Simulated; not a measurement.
**Y2NO2 monolayer: from the cell to its phonons**

Wanted: phonon frequencies of Y2NO2 monolayer and what follows from them.

Calculated with an electronic-structure code; DFT PBEsol, scalar-relativistic, plane waves, PAW.

## 1. Starting point

The cell holds 5 atoms: 1 N, 2 Y and 2 O. Its edges and angles: a = 3.600 Å, b = 3.600 Å, c = 20.000 Å, α = 90.0°, β = 90.0°, γ = 120.0°. Vacuum lies along c.

## 2. Coarse relaxation

The start is far from rest, so a relaxation with loose tolerances brings it close first.

The program solves this slab on a cell height of its own, 32.6 Å, in place of the one typed.

input.yaml reads:

```yaml
crystal:
  lattice:
    - [3.6, 0.0, 0.0]
    - [-1.8, 3.11769, 0.0]
    - [0.0, 0.0, 20.0]
  atoms:
    - { symbol: "N", position: [0.0, 0.0, 0.5] }
    - { symbol: "Y", position: [0.333333, 0.666667, 0.56] }
    - { symbol: "Y", position: [0.666667, 0.333333, 0.44] }
    - { symbol: O, position: [0.666667, 0.333333, 0.61] }
    - { symbol: O, position: [0.333333, 0.666667, 0.39] }
  periodic: [true, true, false]
kpoints:
  mp_grid: { grid: [6, 6, 1] }
hamiltonian:
  xc: pbesol
scf:
  occupations: { method: gaussian, width: 0.1 }
output:
  forces: true
  stress: true
  eigenvalues: true
relax:
  adjacent_minimum: "off"
  f_tol: 0.05
  max_steps: 80
  cell: { stress_2d_tol: 0.02 }
```

Started as:

```bash
> dft run input.yaml --threads 8 --pin off --max-ram 14336MiB --backend cpu --events-out ev --progress --plain --runs-dir out
```

Numbers of over 12 decimals in the logs are rounded to 6 here.

Output:

```text
[...]
cell:  # Å, volume = 347.1970 Å³
    - [3.506823, 0.0, 0]
    - [-1.753412, 3.036998, 0]
    - [0, 0, 32.6]
  atoms:
    - { symbol: N, position: [0, 0, 0.306748] }
    - { symbol: Y, position: [0.333333, 0.666667, 0.353016] }
    - { symbol: Y, position: [0.666667, 0.333333, 0.260481] }
    - { symbol: O, position: [0.666667, 0.333333, 0.376444] }
    - { symbol: O, position: [0.333333, 0.666667, 0.237053] }
[key lines of the parts left out:]
SCF converged after 7 iterations
Free energy (F): -9097.035213 eV
Fermi energy:    -6.560452 eV
P = ½ c Tr σ = -0.0003 N/m
```

Wall time 10 s (8 threads of Arm Neoverse V1, shared host); peak memory 0.74 GiB; 66 s of CPU time.

This run has no spin polarisation although its electron count is odd.

Relaxation path:

```
step  energy less that of the first step (eV)  largest force component (eV/Å)  volume (Å³)
   1                                   0.0000                          4.3777       365.89
   2                                  -1.1073                          0.8061       364.36
   3                                  -1.2530                          0.1947       345.10
   4                                  -1.2599                          0.0326       348.02
   5                                  -1.2603                          0.0038       347.68
  6*                                  -1.2520                          0.0039       347.68
   7                                  -1.2524                          0.0060       347.20
  8*                                  -1.2521                          0.0060       347.20
```

Relaxation steps marked * repeat the geometry before them on a plane-wave basis chosen anew for their cell, so energy and pressure can jump there.

The run keeps the 12 symmetry operations that it works with, so distortions that break them were not tested.

| cell as run | before | after | change |
| --- | --- | --- | --- |
| a (Å) | 3.600 | 3.507 | -2.6 % |
| b (Å) | 3.600 | 3.507 | -2.6 % |

The atoms that moved most (Å, along periodic axes as changes of fractional coordinates times the final cell, across vacuum about the mean position):

```
atom     dx     dy      dz  length
  Y3  0.000  0.000  -0.308   0.308
  Y2  0.000  0.000   0.308   0.308
  O4  0.000  0.000   0.072   0.072
  O5  0.000  0.000  -0.072   0.072
```

Final coordinates:

```xyz
5
Lattice="3.5068 0.0000 0.0000 -1.7534 3.0370 0.0000 0.0000 0.0000 32.6000" Properties=species:S:1:pos:R:3
N     0.0000    0.0000   10.0000
Y     0.0000    2.0247   11.5083
Y     1.7534    1.0123    8.4917
O     1.7534    1.0123   12.2721
O     0.0000    2.0247    7.7279
```

This step gave:

```
gap on the k-mesh : 0 eV
area per atom     : 2.13 Å²
```

The relaxation ends with a largest force component of 0.0060 eV/Å.

## 3. Relaxation

The cell and atoms are relaxed, since residual forces and stress would shift the frequencies.

input.yaml reads:

```yaml
crystal:
  lattice:
    - [3.5068232742, 0.0, 0.0]
    - [-1.7534116371, 3.036998042, 0.0]
    - [0.0, 0.0, 32.6]
  atoms:
    - { symbol: "N", position: [0.0, 0.0, 0.3067484663] }
    - { symbol: "Y", position: [0.3333333333, 0.6666666667, 0.3530155789] }
    - { symbol: "Y", position: [0.6666666667, 0.3333333333, 0.2604813536] }
    - { symbol: O, position: [0.6666666667, 0.3333333333, 0.3764436886] }
    - { symbol: O, position: [0.3333333333, 0.6666666667, 0.2370532439] }
  periodic: [true, true, false]
kpoints:
  mp_grid: { grid: [12, 12, 1] }
hamiltonian:
  xc: pbesol
scf:
  occupations: { method: gaussian, width: 0.1 }
output:
  forces: true
  stress: true
  eigenvalues: true
  write_density: true
  write_potential: true
  elf: true
  volumetric_format: npy
relax:
  adjacent_minimum: "off"
  f_tol: 0.005
  max_steps: 80
  cell: { stress_2d_tol: 0.02 }
```

Output:

```text
[...]
Crystal: 5 atoms, lattice volume = 347.197 Å³
Basis set: ecut = 420 eV, 6751 PW (Γ), exchange–correlation on 48×48×450 points (8 copies of the dense FFT grid, shifted against one another)
Bands: 25, of which v1, the nominal top of the filled ones, is band 20 counted from 1 (19 counted from 0)
Symmetry: 12 space group operations
[...]
k-points: 19 of 144
[...]
SCF iter   1: F=—  HF=-9097.068347 eV  |F-HF|=—  |Δ(HF+E_count)|=         —  Δρ=7.35e-3  dr2=1.84e-1  ethr=1.77e-3  ⟨swp⟩=10.7  Hψ=3286  notcnv=0
[...]
SCF iter  10: F=-9097.026316 eV  HF=-9097.026316 eV  |F-HF|=1.06e-9  |Δ(HF+E_count)|=   1.23e-8  Δρ=2.35e-7  dr2=1.51e-10  ethr=1.19e-11  ⟨swp⟩=10.1  Hψ=3898  notcnv=0
SCF 1 converged in 10 iterations: F = -9097.026316 eV  dr2 = 1.51e-10
[...]
relax step   1: F+E_penalty+E_count = -9097.02631624 eV  Δ(F+E_penalty+E_count) = +0.000e0 eV  max|allowed force component| = 2.480e-2 eV/Å  Δτ_max = 0.0000 Å  P = +0.075 N/m  Ω = 347.197 Å³  fix = [c, alpha, beta]  reactions: c +0.000 N/m  (10 SCF iters, dr2 threshold 1.00e-7 eV, accepted)
Crystal: 5 atoms, lattice volume = 348.067 Å³
[...]
SCF iter   7: F=-9097.025770 eV  HF=-9097.025770 eV  |F-HF|=1.90e-7  |Δ(HF+E_count)|=   1.33e-6  Δρ=3.22e-6  dr2=3.25e-8  ethr=9.85e-11  ⟨swp⟩=20.4  Hψ=5448  notcnv=0
SCF 2 converged in 7 iterations: F = -9097.025770 eV  dr2 = 3.25e-8
relax step   2: F+E_penalty+E_count = -9097.02576975 eV  Δ(F+E_penalty+E_count) = +5.465e-4 eV  max|allowed force component| = 2.039e-2 eV/Å  Δτ_max = 0.0139 Å  P = +0.012 N/m  Ω = 348.067 Å³  energy of the carried Pulay correction = -5.349e-4 eV  fix = [c, alpha, beta]  (7 SCF iters, dr2 threshold 3.84e-8 eV, rejected (line search))
Crystal: 5 atoms, lattice volume = 347.703 Å³
[...]
SCF iter  10: F=-9097.026178 eV  HF=-9097.026178 eV  |F-HF|=6.55e-11  |Δ(HF+E_count)|=  3.97e-10  Δρ=3.73e-8  dr2=3.65e-12  ethr=1.00e-12  ⟨swp⟩=12.9  Hψ=3517  notcnv=0
SCF 3 converged in 10 iterations: F = -9097.026178 eV  dr2 = 3.65e-12
relax step   3: F+E_penalty+E_count = -9097.02617837 eV  Δ(F+E_penalty+E_count) = +1.379e-4 eV  max|allowed force component| = 3.685e-3 eV/Å  Δτ_max = 0.0067 Å  P = +0.012 N/m  Ω = 347.703 Å³  energy of the carried Pulay correction = -3.112e-4 eV  fix = [c, alpha, beta]  reactions: c +0.000 N/m  (10 SCF iters, accepted)
[...]
SCF iter   7: F=-9097.026510 eV  HF=-9097.026510 eV  |F-HF|=1.16e-10  |Δ(HF+E_count)|=  2.07e-10  Δρ=2.18e-8  dr2=2.58e-12  ethr=1.00e-12  ⟨swp⟩=13.5  Hψ=3232  notcnv=0
SCF 4 converged in 7 iterations: F = -9097.026510 eV  dr2 = 2.58e-12
relax step   4: F+E_penalty+E_count = -9097.02651022 eV  Δ(F+E_penalty+E_count) = -3.319e-4 eV  max|allowed force component| = 3.682e-3 eV/Å  Δτ_max = 0.0000 Å  P = +0.018 N/m  Ω = 347.703 Å³  fix = [c, alpha, beta]  reactions: c +0.000 N/m  stress off target by 1.81e-2 N/m on what of the cell is left free  SCF on the basis re-selected at this cell (its energy is not comparable with the rows above)  (7 SCF iters)
basis re-selected at this cell: Δ(F+E_penalty+E_count) = -3.319e-4 eV, ΔP = +0.006 N/m vs the last step (what re-selecting the basis moved, of the pressure what is left beyond the Pulay correction that the steps carried, after the strain that the cell walked since its last selection, with what the two solves' SCF thresholds leave and, on support functions, any second-order correction that the steps lacked; it is no m [...]
WARN: The output density's exchange-correlation potential varies sharply where the density is thin. Do not read a vacuum level from v_tot or v_xc, or from such a field of the output density. On a cell that repeats whose density bears no net charge and no dipole along the vacuum's axis use v_es (v_loc + v_h of the components); under efield.dipole_correction with no amplitude use v_es + v_field, which holds any externa [...]
SCF converged after 7 iterations
Free energy (F): -9097.026510 eV
[...]
Internal energy: -9097.007251 eV  (E = F + TS)
E sigma→0 (E₀):  -9097.016881 eV
Entropy (-TS):   -0.019259 eV (-3.852 meV/atom)
Fermi energy:    -6.554817 eV
[...]
--- Forces (eV/Å), atoms counted from 1 ---
  atom   1  N      0.00000000     0.00000000     0.00000000
  atom   2  Y      0.00000000    -0.00000000     0.00368170
  atom   3  Y      0.00000000     0.00000000    -0.00368170
  atom   4  O      0.00000000     0.00000000    -0.00094462
  atom   5  O      0.00000000    -0.00000000     0.00094462
  max |Σ_I F_I| component: 9.25e-18 eV/Å
--- 2D stress c σ (N/m, compression-positive) ---
        0.018107       0.000000      -0.000000
        0.000000       0.018107       0.000000
       -0.000000       0.000000       0.000000
  P = ½ c Tr σ = 0.0181 N/m
--- Band table (eV; the first three rows and the last of 19) ---
  k-point 0: bands = [... 16 lower, -8.2561, -6.7395, -6.0975, -6.0975, -1.8549 (-1.8549°), -1.0591, -1.0591, -1.0558, ... 1 higher]
  k-point 1: bands = [... 16 lower, -8.2282, -6.6394, -6.3428, -6.1806, -1.8031 (-1.8031°), -1.0363, -1.0025, -0.9077, ... 1 higher]
  k-point 2: bands = [... 16 lower, -8.1707, -6.8789, -6.4434, -6.3787, -1.8754, -0.8948 (-0.8948°), -0.7724, -0.5568, ... 1 higher]
  k-point 18: bands = [... 16 lower, -7.9623, -7.5081, -6.9357, -6.9357, -1.5784, -0.6240, -0.6240, -0.5338, ... 1 higher]
  ° read free of the cell's end (the report's vacuum.weakly_bound_levels)
--- Relaxed structure (3 steps of the walk, 2 accepted, 1 SCFs on fresh bases) ---
[...]
cell:  # Å, volume = 347.7031 Å³
    - [3.509378, 0.0, 0]
    - [-1.754689, 3.039211, 0]
    - [0, 0, 32.6]
  atoms:
    - { symbol: N, position: [0, 0, 0.30674846626] }
    - { symbol: Y, position: [0.333333, 0.666667, 0.352940] }
    - { symbol: Y, position: [0.666667, 0.333333, 0.260557] }
    - { symbol: O, position: [0.666667, 0.333333, 0.376239] }
    - { symbol: O, position: [0.333333, 0.666667, 0.237258] }
```

Wall time 10 s (8 threads); peak memory 0.96 GiB.

Step by step:

| step | energy less that of the first step (eV) | largest force component (eV/Å) | volume (Å³) |
| --- | --- | --- | --- |
| 1 | 0.0000 | 0.0248 | 347.20 |
| 2 | 0.0005 | 0.0204 | 348.07 |
| 3 | 0.0001 | 0.0037 | 347.70 |
| 4* | -0.0002 | 0.0037 | 347.70 |

Relaxation steps marked * repeat the geometry before them on a plane-wave basis chosen anew for their cell, so energy and pressure can jump there. Relaxation step 2 was tried and not accepted.

Forces are held to the 12 operations that the run works with; a distortion that breaks them can't arise in this run.

| cell as run | before | after | change |
| --- | --- | --- | --- |
| a (Å) | 3.507 | 3.509 | +0.1 % |
| b (Å) | 3.507 | 3.509 | +0.1 % |

Final coordinates:

```xyz
5
Lattice="3.5094 0.0000 0.0000 -1.7547 3.0392 0.0000 0.0000 0.0000 32.6000" Properties=species:S:1:pos:R:3
N     0.0000    0.0000   10.0000
Y     0.0000    2.0261   11.5059
Y     1.7547    1.0131    8.4941
O     1.7547    1.0131   12.2654
O     0.0000    2.0261    7.7346
```

Numbers from this step:

* area per atom: 2.133 Å²

Electrostatic potential energy in the ac plane at fractional y = 0.333, with atoms of Y and O within 0.2 Å of it. With pseudopotentials it is smooth inside the atoms' cores, unlike the true potential.

Ten even steps from '0' (-29 eV) to '9' (0 eV), each cell a mean:
```
99999999999999
99999999999999
99999999999999
99999999999999
99999999999999
99999999999999
99999999999999
99999999999999
99999999999999
99999999999999
99999999999999
99999999999999
99999999999999
99999999999999
98888995433579
65456776555677
88888888777788
78887520000003
89999875444567
99999999999999
99999999999999
99999999999999
99999999999999
99999999999999
```
Columns run along a (3.5 Å; values clipped at the 3rd and 97th percentile), rows up along c (32.6 Å). Atoms in or near the plane, at fractional coordinates: Y at (0.67, 0.26), O at (0.67, 0.38).

ELF in the ac plane at fractional y = 0.333, with atoms of Y and O within 0.2 Å of it. It is the smooth field of the valence electrons, not physical close to the nuclei.

Ten even steps from '0' (0.00) to '9' (0.79), each cell a mean:
```
00000000000000
00000000000000
00000000000000
00000000000000
00000000000000
00000000000000
00000000000000
00000000000000
00000000000000
00000000000000
00000000000000
00000000000000
00000000000000
00000011222110
20001479888986
12331136777642
46665321111112
12321279988984
35764213455421
01110000000000
00000000000000
00000000000000
00000000000000
00000000000000
```
Columns run along a (3.5 Å), rows up along c (32.6 Å). Atoms in or near the plane, at fractional coordinates: Y at (0.67, 0.26), O at (0.67, 0.38).

Valence density in the ac plane at fractional y = 0.333, with atoms of Y and O within 0.2 Å of it. It is the smooth field of the valence electrons, not physical close to the nuclei.

Ten steps, logarithmic in the rise over the least value, from '0' (0.0 e/Å³) to '9' (3.3 e/Å³), each cell a mean:
```
00000000000000
00000000000000
00000000000000
00000000000000
00000000000000
00000000000000
00000000000000
00000000000000
00000000000000
00000000000000
00000000000000
00000000000000
00000000000000
00000000000000
32222357999864
45554456888754
44544333333333
43334579999986
34443345676643
00000000000000
00000000000000
00000000000000
00000000000000
00000000000000
```
Columns run along a (3.5 Å), rows up along c (32.6 Å). Atoms in or near the plane, at fractional coordinates: Y at (0.67, 0.26), O at (0.67, 0.38).

## 4. Relaxing to small forces for the phonons

Phonons need a cell at rest on their own settings, so the relaxation is repeated with tight tolerances on forces and stress on the k mesh and occupations of the first response run.

input.yaml reads:

```yaml
crystal:
  lattice:
    - [3.5093783455, 0.0, 0.0]
    - [-1.7546891728, 3.0392107987, 0.0]
    - [0.0, 0.0, 32.6]
  atoms:
    - { symbol: "N", position: [0.0, 0.0, 0.3067484663] }
    - { symbol: "Y", position: [0.3333333333, 0.6666666667, 0.3529402326] }
    - { symbol: "Y", position: [0.6666666667, 0.3333333333, 0.2605566999] }
    - { symbol: O, position: [0.6666666667, 0.3333333333, 0.37623929] }
    - { symbol: O, position: [0.3333333333, 0.6666666667, 0.2372576425] }
  periodic: [true, true, false]
kpoints:
  mp_grid: { grid: [12, 12, 1] }
hamiltonian:
  xc: pbesol
scf:
  occupations: { method: methfessel_paxton, width: 0.15 }
output:
  forces: true
  stress: true
  eigenvalues: true
relax:
  adjacent_minimum: "off"
  f_tol: 0.001
  max_steps: 60
  cell: { stress_2d_tol: 0.002 }
```

Output:

```text
[...]
Crystal: 5 atoms, lattice volume = 347.703 Å³
Basis set: ecut = 420 eV, 6751 PW (Γ), exchange–correlation on 48×48×450 points (8 copies of the dense FFT grid, shifted against one another)
Bands: 25, of which v1, the nominal top of the filled ones, is band 20 counted from 1 (19 counted from 0)
Symmetry: 12 space group operations
[...]
k-points: 19 of 144
[...]
cell:  # Å, volume = 347.8675 Å³
    - [3.510208, 2.8874270660482392e-11, 0]
    - [-1.755104, 3.039929, 0]
    - [0, 0, 32.6]
  atoms:
    - { symbol: N, position: [0, 0, 0.30674846626] }
    - { symbol: Y, position: [0.333333, 0.666667, 0.352934] }
    - { symbol: Y, position: [0.666667, 0.333333, 0.260563] }
    - { symbol: O, position: [0.666667, 0.333333, 0.376198] }
    - { symbol: O, position: [0.333333, 0.666667, 0.237299] }
[key lines of the parts left out:]
SCF converged after 9 iterations
Free energy (F): -9097.015587 eV
Fermi energy:    -6.557771 eV
P = ½ c Tr σ = 0.0014 N/m
```

Elapsed: 10 s, on 8 threads; peak memory 0.96 GiB; 74 s of CPU time.

Little changed from the start: no atom moved by 0.005 Å and no cell edge by 0.1 %.

This step gave:

```
area per atom : 2.134 Å²
```

The largest force component left is 0.21 meV/Å, within the tolerances set.

(Part 1 of 2 ends here.)

[Logs are printed without paths, hosts, clocks, repeated set-up lines and the standing remarks that a program may print on its own settings, such as how far it seeks lower states.]

[Hosts, paths, dates, database ids (printed as entryN), source tags and the programs' standing remarks are cut or masked in the printed files.]
